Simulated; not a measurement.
# Bi2Te2Se quintuple layer monolayer in a perpendicular field

Aim: how the Bi2Te2Se quintuple layer monolayer screens a field along its normal, and what the field does to its bands. A positive field points along +c.

Main program and level: unnamed code; plane-wave DFT, PBE-D3(BJ), built-in PAW.

### 1. The starting structure

The cell holds 5 atoms: 2 Te, 2 Bi and 1 Se. Its edges and angles: a = 4.350 Å, b = 4.350 Å, c = 45.400 Å, α = 90.0°, β = 90.0°, γ = 120.0°. Vacuum lies along c.

### 2. Relaxing the slab

The starting cell is a guess, so the in-plane lattice and the atoms are relaxed first, with the slab cut off from its images along the normal.

File input.yaml:

```yaml
crystal:
  lattice:
    - [4.35, 0.0, 0.0]
    - [-2.175, 3.7672105065, 0.0]
    - [0.0, 0.0, 45.4000000022]
  atoms:
    - { symbol: Te, position: [0.3333333333, 0.6666666667, 0.4207048458] }
    - { symbol: Bi, position: [0.6666666667, 0.3333333333, 0.4570484581] }
    - { symbol: Se, position: [0.0, 0.0, 0.5] }
    - { symbol: Bi, position: [0.3333333333, 0.6666666667, 0.5429515419] }
    - { symbol: Te, position: [0.6666666667, 0.3333333333, 0.5792951542] }
  periodic: [true, true, false]
kpoints:
  mp_grid: { grid: [12, 12, 1] }
hamiltonian:
  xc: pbe
  dispersion: d3bj
scf:
  occupations: { method: fermi_dirac, width: 0.05 }
  convergence: { dr2_threshold: 1.0e-09 }
relax:
  f_tol: 0.004
  max_steps: 90
  cell: {}
output:
  write_potential: true
  write_density: true
  volumetric_format: npy
```

Run with:

```bash
dft run input.yaml --threads 4 --pin off --max-ram 6144MiB --backend cpu --events-out ev --progress --plain --runs-dir out
```

Numbers of over 12 decimals in the logs are rounded to 6 here.

The log of the run:

```text
Warning: relax.cell: scf.convergence.dr2_threshold = 1e-9 eV is looser than the 1.69010275792e-10 eV advised for a relaxation that steers and ends on the stress (1e-10 eV for each atom of the cell: 5, times the square of relax.cell.stress_2d_tol = 0.05 N/m over 17.2 Å (the atoms' height at the walk's start and 5 Å past either face), 2.907e-2 GPa, over a crystal's default 0.05). What an SCF threshold leaves in a stress goes as its square root, and in the free energy as the threshold itself, and one threshold admits the most on a small cell: [figures from the program's tests cut] Set scf.convergence.dr2_threshold to 1.69010275792e-10 eV or tighter. [rest of the remark cut]
Engine: dft, x86_64-unknown-linux-gnu
Pseudopotentials: kind: paw
Pseudopotential: Te, paw, valence charge 16, recommended cutoff 420 eV (normal), Te.paw
Pseudopotential: Bi, paw, valence charge 15, recommended cutoff 420 eV (normal), Bi.paw
Pseudopotential: Se, paw, valence charge 16, recommended cutoff 420 eV (normal), Se.paw
Functional definition: PBE
  parameter kappa = 0.804
  parameter beta = 0.066725
  exchange = pbe_x(kappa = kappa, mu = beta*pi^2/3)
  correlation = pbe_c(beta = beta)
Crystal: 5 atoms, lattice volume = 743.986 Å³
Basis set: ecut = 420 eV, 14629 PW (Γ), exchange–correlation on 60×60×640 points (8 copies of the dense FFT grid, shifted against one another)
Bands: 47, of which v1, the nominal top of the filled ones, is band 39 counted from 1 (38 counted from 0)
Symmetry: 12 space group operations
Space group: P-3m1 (ITA 164), of the structure as read, at distance tolerance 9.1e-5 Å
k-points: 19 of 144
Non-local potential: Te, projectors of the file, l = 0: 2, l = 1: 2, l = 2: 2, l = 3: 2
Non-local potential: Bi, projectors of the file, l = 0: 2, l = 1: 2, l = 2: 2, l = 3: 2
Non-local potential: Se, projectors of the file, l = 0: 2, l = 1: 2, l = 2: 3, l = 3: 1
PAW form: soft (Blöchl's): semilocal exchange-correlation on the pseudo side does not see the compensation charge
PAW one-centre angular grid: Te, 590 points (default); XC on 64 Gauss nodes
PAW one-centre angular grid: Bi, 590 points (default); XC on 64 Gauss nodes
PAW one-centre angular grid: Se, 590 points (default); XC on 64 Gauss nodes
Initial density: superposition of atomic densities (neutral atoms: chi_scale 0, normalization atom), corrected by the library's trained network
Initial wavefunctions: pseudopotential atomic-orbital guess
Functional: x = pbe(κ = 0.804, μ = 0.219515), c = pbe(β = 0.066725)
SCF iter   1: F=—  HF=-44225.164044 eV  |F-HF|=—  |Δ(HF+E_count)|=         —  Δρ=6.69e-4  dr2=2.87e-2  ethr=1.77e-3  ⟨swp⟩=20.5  Hψ=5885  notcnv=0
preconditioner: auto → Resta (q_TF=auto, 1.873 Å⁻¹)  ε∞=1.7  [insulator: Δε(μ)=0.729 eV  Ē_g=8.519 eV  σ=0.050 eV  W_gap=1.00  n_scr=104 (ndim 8)  ℏωp=7.2 eV  f_vac=0.755  D(μ)=0.00/eV (n_scr^D=0)  ε∞_Penn≈1.7  vacuum switching on, ρ_ref=5.3e-3 e/Å³]
SCF iter   2: F=—  HF=-44225.171571 eV  |F-HF|=—  |Δ(HF+E_count)|=   7.53e-3  Δρ=1.09e-3  dr2=8.78e-2  ethr=3.68e-5  ⟨swp⟩=4.2  Hψ=2230  notcnv=0  defer=29
SCF iter   3: F=—  HF=-44225.162592 eV  |F-HF|=—  |Δ(HF+E_count)|=   8.98e-3  Δρ=2.21e-4  dr2=9.39e-4  ethr=3.68e-5  ⟨swp⟩=2.7  Hψ=1191  notcnv=0  defer=29
SCF iter   4: F=—  HF=-44225.163372 eV  |F-HF|=—  |Δ(HF+E_count)|=   7.79e-4  Δρ=1.15e-4  dr2=1.22e-4  ethr=1.20e-6  ⟨swp⟩=3.0  Hψ=1632  notcnv=0  defer=29
SCF iter   5: F=—  HF=-44225.163516 eV  |F-HF|=—  |Δ(HF+E_count)|=   1.44e-4  Δρ=4.60e-5  dr2=1.35e-5  ethr=1.56e-7  ⟨swp⟩=3.9  Hψ=1780  notcnv=0  defer=29
SCF iter   6: F=—  HF=-44225.163566 eV  |F-HF|=—  |Δ(HF+E_count)|=   4.96e-5  Δρ=1.15e-5  dr2=2.40e-6  ethr=1.73e-8  ⟨swp⟩=3.4  Hψ=1819  notcnv=0  defer=29
SCF iter   7: F=—  HF=-44225.163723 eV  |F-HF|=—  |Δ(HF+E_count)|=   1.58e-4  Δρ=3.70e-6  dr2=1.07e-7  ethr=3.08e-9  ⟨swp⟩=3.2  Hψ=1823  notcnv=0  defer=29
SCF iter   8: F=—  HF=-44225.163724 eV  |F-HF|=—  |Δ(HF+E_count)|=   3.17e-7  Δρ=1.09e-6  dr2=7.48e-9  ethr=1.37e-10  ⟨swp⟩=2.9  Hψ=1545  notcnv=0  defer=29
SCF iter   9: F=-44225.163724 eV  HF=-44225.163724 eV  |F-HF|=3.24e-9  |Δ(HF+E_count)|=   4.01e-8  Δρ=2.21e-7  dr2=3.36e-10  ethr=1.28e-12  ⟨swp⟩=12.5  Hψ=6729  notcnv=0
SCF 1 converged in 9 iterations: F = -44225.163724 eV  dr2 = 3.36e-10
  greatest PAW one-centre occupation: 1.000 electrons in one spin orbital (limit 2), on the Se atom at site 2 (counted from 0), in its partial waves of l = 2
relax step   1: F+E_penalty+E_count = -44225.16372370 eV  Δ(F+E_penalty+E_count) = +0.000e0 eV  max|allowed force component| = 9.965e-1 eV/Å  Δτ_max = 0.0000 Å  P = -0.842 N/m  Ω = 743.986 Å³  fix = [c, alpha, beta]  reactions: c -0.000 N/m  (9 SCF iters, accepted)
Crystal: 5 atoms, lattice volume = 728.642 Å³
Basis set: ecut = 420 eV, 14185 PW (Γ), exchange–correlation on 60×60×640 points (8 copies of the dense FFT grid, shifted against one another)
Initial density: handed on by an earlier stage of this run
Initial wavefunctions: those handed on with the density
iter 1 solved again at ethr=1.01e-3 eV; its pass at ethr=3.10e-3 eV (dr2=7.88e-1 eV) is discarded
SCF iter   1: F=—  HF=-44225.294766 eV  |F-HF|=—  |Δ(HF+E_count)|=         —  Δρ=3.10e-3  dr2=7.83e-1  ethr=1.01e-3  ⟨swp⟩=2.4  Hψ=5150  notcnv=0
preconditioner: auto → Resta (q_TF=auto, 1.880 Å⁻¹)  ε∞=1.7  [insulator: Δε(μ)=0.969 eV  Ē_g=8.509 eV  σ=0.050 eV  W_gap=1.00  n_scr=104 (ndim 8)  ℏωp=7.3 eV  f_vac=0.754  D(μ)=0.00/eV (n_scr^D=0)  ε∞_Penn≈1.7  vacuum switching on, ρ_ref=5.3e-3 e/Å³]
SCF iter   2: F=—  HF=-44225.512065 eV  |F-HF|=—  |Δ(HF+E_count)|=   2.17e-1  Δρ=6.77e-3  dr2=3.49e0  ethr=1.00e-3  ⟨swp⟩=5.8  Hψ=2219  notcnv=0  defer=14  recentre
SCF iter   3: F=—  HF=-44225.215203 eV  |F-HF|=—  |Δ(HF+E_count)|=   2.97e-1  Δρ=1.60e-3  dr2=1.07e-1  ethr=1.00e-3  ⟨swp⟩=4.5  Hψ=1540  notcnv=0  defer=28
SCF iter   4: F=—  HF=-44225.199882 eV  |F-HF|=—  |Δ(HF+E_count)|=   1.53e-2  Δρ=5.98e-4  dr2=3.09e-3  ethr=1.37e-4  ⟨swp⟩=3.4  Hψ=1440  notcnv=0  defer=28
SCF iter   5: F=—  HF=-44225.199860 eV  |F-HF|=—  |Δ(HF+E_count)|=   2.26e-5  Δρ=1.53e-4  dr2=1.43e-4  ethr=3.96e-6  ⟨swp⟩=3.0  Hψ=1434  notcnv=0  defer=28
SCF iter   6: F=—  HF=-44225.199961 eV  |F-HF|=—  |Δ(HF+E_count)|=   1.01e-4  Δρ=4.96e-5  dr2=1.24e-5  ethr=1.84e-7  ⟨swp⟩=3.0  Hψ=1699  notcnv=0  defer=28
SCF iter   7: F=—  HF=-44225.199999 eV  |F-HF|=—  |Δ(HF+E_count)|=   3.82e-5  Δρ=1.56e-5  dr2=2.03e-6  ethr=1.60e-8  ⟨swp⟩=3.1  Hψ=1760  notcnv=0  defer=28
SCF iter   8: F=—  HF=-44225.200143 eV  |F-HF|=—  |Δ(HF+E_count)|=   1.44e-4  Δρ=3.15e-6  dr2=7.44e-8  ethr=2.60e-9  ⟨swp⟩=2.5  Hψ=1630  notcnv=0  defer=28
[...]
SCF iter   3: F=—  HF=-44225.298876 eV  |F-HF|=—  |Δ(HF+E_count)|=   5.11e-2  Δρ=7.18e-4  dr2=1.76e-2  ethr=1.99e-4  ⟨swp⟩=4.3  Hψ=1557  notcnv=0  defer=27
SCF iter   4: F=—  HF=-44225.295873 eV  |F-HF|=—  |Δ(HF+E_count)|=   3.00e-3  Δρ=2.34e-4  dr2=4.14e-4  ethr=2.25e-5  ⟨swp⟩=2.9  Hψ=1227  notcnv=0  defer=27
SCF iter   5: F=—  HF=-44225.295868 eV  |F-HF|=—  |Δ(HF+E_count)|=   4.22e-6  Δρ=5.09e-5  dr2=2.76e-5  ethr=5.31e-7  ⟨swp⟩=3.0  Hψ=1473  notcnv=0  defer=27
SCF iter   6: F=—  HF=-44225.295858 eV  |F-HF|=—  |Δ(HF+E_count)|=   1.03e-5  Δρ=2.08e-5  dr2=5.42e-6  ethr=3.54e-8  ⟨swp⟩=2.9  Hψ=1760  notcnv=0  defer=27
SCF iter   7: F=—  HF=-44225.296015 eV  |F-HF|=—  |Δ(HF+E_count)|=   1.57e-4  Δρ=6.12e-6  dr2=5.46e-7  ethr=6.94e-9  ⟨swp⟩=2.9  Hψ=1785  notcnv=0  defer=27
SCF iter   8: F=—  HF=-44225.296016 eV  |F-HF|=—  |Δ(HF+E_count)|=   1.32e-7  Δρ=1.26e-6  dr2=1.33e-8  ethr=7.00e-10  ⟨swp⟩=3.1  Hψ=1346  notcnv=0  defer=27
SCF iter   9: F=-44225.296016 eV  HF=-44225.296016 eV  |F-HF|=1.32e-9  |Δ(HF+E_count)|=   1.67e-8  Δρ=3.66e-7  dr2=6.16e-10  ethr=1.28e-12  ⟨swp⟩=10.5  Hψ=7590  notcnv=0
SCF 3 converged in 9 iterations: F = -44225.296016 eV  dr2 = 6.16e-10
relax step   3: F+E_penalty+E_count = -44225.29601563 eV  Δ(F+E_penalty+E_count) = -9.587e-2 eV  max|allowed force component| = 3.250e-2 eV/Å  Δτ_max = 0.0876 Å  P = -0.658 N/m  Ω = 728.264 Å³  energy of the carried Pulay correction = +5.639e-4 eV  fix = [c, alpha, beta]  reactions: c -0.000 N/m  (9 SCF iters, accepted)
[...]
relax step   4: F+E_penalty+E_count = -44225.29987015 eV  Δ(F+E_penalty+E_count) = -3.855e-3 eV  max|allowed force component| = 1.324e-2 eV/Å  Δτ_max = 0.0102 Å  P = -0.241 N/m  Ω = 721.776 Å³  energy of the carried Pulay correction = +8.001e-4 eV  fix = [c, alpha, beta]  reactions: c -0.000 N/m  (8 SCF iters, accepted)
[...]
relax step   5: F+E_penalty+E_count = -44225.30063987 eV  Δ(F+E_penalty+E_count) = -7.697e-4 eV  max|allowed force component| = 6.064e-4 eV/Å  Δτ_max = 0.0074 Å  P = +0.004 N/m  Ω = 717.728 Å³  energy of the carried Pulay correction = +9.486e-4 eV  fix = [c, alpha, beta]  reactions: c +0.000 N/m  (7 SCF iters, accepted)
Initial wavefunctions: pseudopotential atomic-orbital guess (no wavefunctions were taken with the density)
iter 1 solved again at ethr=2.06e-6 eV; its pass at ethr=3.10e-3 eV (dr2=1.60e-3 eV) is discarded
SCF iter   1: F=—  HF=-44225.299924 eV  |F-HF|=—  |Δ(HF+E_count)|=         —  Δρ=1.96e-5  dr2=5.09e-7  ethr=2.06e-6  ⟨swp⟩=5.1  Hψ=8658  notcnv=0
eigensolver tolerance schedule: the retry pair's looser diagonalisation over-reported the residual by 3151.65 of it (diagonalisation noise at an unbounded share of the residual, at the tolerance the schedule requests for it); recorded, not acted on — ethr = c·dr2/N_el stays at c = 1.0e-1
preconditioner: auto → Resta (q_TF=auto, 1.885 Å⁻¹)  ε∞=1.7  [insulator: Δε(μ)=0.926 eV  Ē_g=8.601 eV  σ=0.050 eV  W_gap=1.00  n_scr=92 (ndim 8)  ℏωp=7.3 eV  f_vac=0.754  D(μ)=0.00/eV (n_scr^D=0)  ε∞_Penn≈1.7  vacuum switching on, ρ_ref=5.4e-3 e/Å³]
SCF iter   2: F=—  HF=-44225.299688 eV  |F-HF|=—  |Δ(HF+E_count)|=   2.36e-4  Δρ=9.09e-6  dr2=1.08e-7  ethr=6.52e-10  ⟨swp⟩=5.5  Hψ=2990  notcnv=0
SCF iter   3: F=—  HF=-44225.299688 eV  |F-HF|=—  |Δ(HF+E_count)|=   1.69e-7  Δρ=2.27e-6  dr2=8.50e-8  ethr=1.39e-10  ⟨swp⟩=3.1  Hψ=1614  notcnv=0
SCF iter   4: F=—  HF=-44225.299688 eV  |F-HF|=—  |Δ(HF+E_count)|=   2.55e-9  Δρ=1.47e-6  dr2=9.09e-8  ethr=1.09e-10  ⟨swp⟩=2.6  Hψ=1155  notcnv=0
SCF iter   5: F=—  HF=-44225.299688 eV  |F-HF|=—  |Δ(HF+E_count)|=   6.60e-9  Δρ=6.36e-7  dr2=4.22e-9  ethr=1.09e-10  ⟨swp⟩=1.6  Hψ=1003  notcnv=0
SCF iter   6: F=-44225.299688 eV  HF=-44225.299688 eV  |F-HF|=2.47e-10  |Δ(HF+E_count)|=  3.86e-10  Δρ=2.17e-7  dr2=2.92e-10  ethr=1.28e-12  ⟨swp⟩=14.1  Hψ=7519  notcnv=0
SCF 6 converged in 6 iterations: F = -44225.299688 eV  dr2 = 2.92e-10
relax step   6: F+E_penalty+E_count = -44225.29968840 eV  Δ(F+E_penalty+E_count) = +9.515e-4 eV  max|allowed force component| = 5.479e-4 eV/Å  Δτ_max = 0.0000 Å  P = +0.004 N/m  Ω = 717.728 Å³  fix = [c, alpha, beta]  reactions: c +0.000 N/m  stress off target by 4.21e-3 N/m on what of the cell is left free  SCF on the basis re-selected at this cell (its energy is not comparable with the rows above)  (6 SCF iters)
basis re-selected at this cell: Δ(F+E_penalty+E_count) = +9.515e-4 eV, ΔP = -0.000 N/m vs the last step (what re-selecting the basis moved, of the pressure what is left beyond the Pulay correction that the steps carried, after the strain that the cell walked since its last selection, with what the two solves' SCF thresholds leave and, on support functions, any second-order correction that the steps lacked; it is no m [...]
WARN: The output density's exchange-correlation potential varies sharply where the density is thin. Do not read a vacuum level from v_tot or v_xc, or from such a field of the output density. On a cell that repeats whose density bears no net charge and no dipole along the vacuum's axis use v_es (v_loc + v_h of the components); under efield.dipole_correction with no amplitude use v_es + v_field, which holds any externa [...]
SCF converged after 6 iterations
Free energy (F): -44225.299688 eV
Harris-Foulkes:  -44225.299688 eV  (|F-HF|=2.47e-10)
Internal energy: -44225.299683 eV  (E = F + TS)
E sigma→0 (E₀):  -44225.299686 eV
Entropy (-TS):   -0.000005 eV (-0.001 meV/atom)
Fermi energy:    -4.851670 eV
--- Per-component energies (eV) ---
  E_band       = -2199.632865
  E_kinetic    = 1081.604732
  E_local      = -297365.510211  (includes V_loc(G=0)·N_el)
  E_nonlocal   = -93.273412
  E_hartree    = 147942.800486
  E_xc         = -656.237833
  E_vxc        = -595.560648  (∫ρ·V_xc dr)
  E_paw        = -32561.330230  (= ΣΔE_a)
  E_vpaw       = -1112.488274  (= ΣTr[D̂ρ^β])
  E_aug_tail   = -0.001827  (compensation charges beyond the density's cutoff)
  E_ewald      = 137428.379875
  E_disp       = -1.731264  (pairwise vdW)
  E_smearing   = -0.000005  (= −TS)
  E_closure    = -0.000000  (closes the sum)
  Σ components = -44225.299688   (vs F -44225.299688, Δ=0.00e0)
--- Forces (eV/Å), atoms counted from 1 ---
  atom   1  Te     0.00000000    -0.00000000     0.00042152
  atom   2  Bi     0.00000000    -0.00000000    -0.00054788
  atom   3  Se     0.00000000    -0.00000000     0.00000000
  atom   4  Bi    -0.00000000     0.00000000     0.00054788
  atom   5  Te     0.00000000     0.00000000    -0.00042152
  max |Σ_I F_I| component: 2.31e-18 eV/Å
--- 2D stress c σ (N/m, compression-positive) ---
        0.004214       0.000000       0.000000
        0.000000       0.004214       0.000000
        0.000000       0.000000       0.000000
  P = ½ c Tr σ = 0.0042 N/m
--- Band table (eV; the first three rows and the last of 19) ---
  k-point 0: bands = [... 35 lower, -6.0157, -5.7797, -5.7203, -5.7203, -4.4549, -3.6032, -3.6032, -2.8801, ... 4 higher]
  k-point 1: bands = [... 35 lower, -6.1044, -5.9807, -5.7361, -5.3805, -4.0603, -3.6025, -3.4847, -2.7871, ... 4 higher]
  k-point 2: bands = [... 35 lower, -6.3615, -5.7938, -5.7780, -5.5566, -3.8628, -3.2258, -3.0855, -2.5446, ... 4 higher]
  k-point 18: bands = [... 35 lower, -7.6061, -6.6993, -5.8560, -5.8560, -3.5104, -2.4521, -2.4521, -1.6165, ... 4 higher]
  the weakly bound empty levels are not read free of the cell's end (no_gap_told)
--- Relaxed structure (5 steps of the walk, 5 accepted, 1 SCFs on fresh bases) ---
  F+E_penalty+E_count = -44225.29968840 eV   max|allowed force component| = 5.479e-4 eV/Å   (the final SCF, on the basis selected at the relaxed cell)
  cell:  # Å, volume = 717.7277 Å³
    - [4.272545, 0, 0]
    - [-2.136272, 3.700132, 0]
    - [0, 0, 45.4000000022]
  atoms:
    - { symbol: Te, position: [0.333333, 0.666667, 0.419990] }
    - { symbol: Bi, position: [0.666667, 0.333333, 0.459195] }
    - { symbol: Se, position: [0, 0, 0.5] }
    - { symbol: Bi, position: [0.333333, 0.666667, 0.540805] }
    - { symbol: Te, position: [0.666667, 0.333333, 0.580010] }
```

Wall time 34 s (4 threads of Intel Xeon 6975P-C (Granite Rapids), shared host); peak memory 1.7 GiB.

The steps of the relaxation:

```csv
step,energy less that of the first step (eV),largest force component (eV/Å),volume (Å³)
1,0.0000,0.9965,743.99
2,-0.0364,0.9364,728.64
3,-0.1323,0.0325,728.26
4,-0.1361,0.0132,721.78
5,-0.1369,0.0006,717.73
6*,-0.1360,0.0005,717.73
```

Relaxation steps marked * repeat the geometry before them on a plane-wave basis chosen anew for their cell, so energy and pressure can jump there.

The run keeps the 12 symmetry operations that it works with, so distortions that break them were not tested.

```csv
cell as run,before,after,change
a (Å),4.350,4.273,-1.8 %
b (Å),4.350,4.273,-1.8 %
```

The atoms that moved most (Å, along periodic axes as changes of fractional coordinates times the final cell, across vacuum about the mean position):

```csv
atom,dx,dy,dz,length
Bi4,0.000,0.000,-0.097,0.097
Bi2,0.000,0.000,0.097,0.097
Te1,0.000,0.000,-0.032,0.032
Te5,0.000,0.000,0.032,0.032
```

Final coordinates:

```xyz
5
Lattice="4.2725 0.0000 0.0000 -2.1363 3.7001 0.0000 0.0000 0.0000 45.4000" Properties=species:S:1:pos:R:3
Te    0.0000    2.4668   19.0675
Bi    2.1363    1.2334   20.8475
Se    0.0000    0.0000   22.7000
Bi    0.0000    2.4668   24.5525
Te    2.1363    1.2334   26.3325
```

The lattice constant a goes from 4.350 to 4.273 Å.

[end of part 1 of 2]

[Logs are printed without paths, hosts, clocks, repeated set-up lines and the standing remarks that a program may print on its own settings, such as how far it seeks lower states.]

[Hosts, paths, dates, database ids (printed as entryN), source tags and the programs' standing remarks are cut or masked in the printed files.]

[Maps of the electrostatic potential energy from the program leave out the sawtooth potential of an applied field or a dipole correction, so their vacuum need not be flat; planar profiles and work functions include it.]
